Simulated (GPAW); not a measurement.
Computed results, one entry a study.

```
A 7-layer slab of Mo(110): simulated STM images
1.0
     2.22739   -1.57500    0.00000
     2.22739    1.57500    0.00000
     0.00000    0.00000   27.36432
Mo
7
Direct
  0.00000 0.00000 0.25581
  0.50000 0.50000 0.33721
  0.00000 0.00000 0.41860
  0.50000 0.50000 0.50030
  0.00000 0.00000 0.58223
  0.50000 0.50000 0.66436
  0.00000 0.00000 0.74249
# method: GPAW, PAW setups; slab in vacuum (and 1 further level or step)
# program: GPAW 26.7.0
# settings of one run: mode pw, cutoff 400 eV, PBE, k mesh (12, 12), fermi-dirac smearing, smearing width 0.1 eV, nbands 160, dipole on, probe 4.8 Å, height 4 Å, STM (-0.5, 0.5) V
# cost: 3 runs, 76 min in all on 1 thread of Arm Neoverse V1, shared host (the runs of this entry)
# notes: The images are of Tersoff-Hamann type: an s-wave tip, no tip-sample forces, heights closer than in a microscope. The in-plane lattice was kept as typed, which isn’t the functional’s own and leaves some strain; spin-orbit coupling and temperature are left out.
# work function, upper and lower face: 4.538 and 4.638 eV
# dipole along the normal: 0.00391 e Å
# corrugation at -0.5 V: 0.0180 Å
# corrugation at 0.5 V: 0.0291 Å
```

[Logs are printed without paths, hosts, clocks, repeated set-up lines and the standing remarks that a program may print on its own settings, such as how far it seeks lower states.]

[Hosts, paths, dates, database ids (printed as entryN), source tags and the programs' standing remarks are cut or masked in the printed files.]
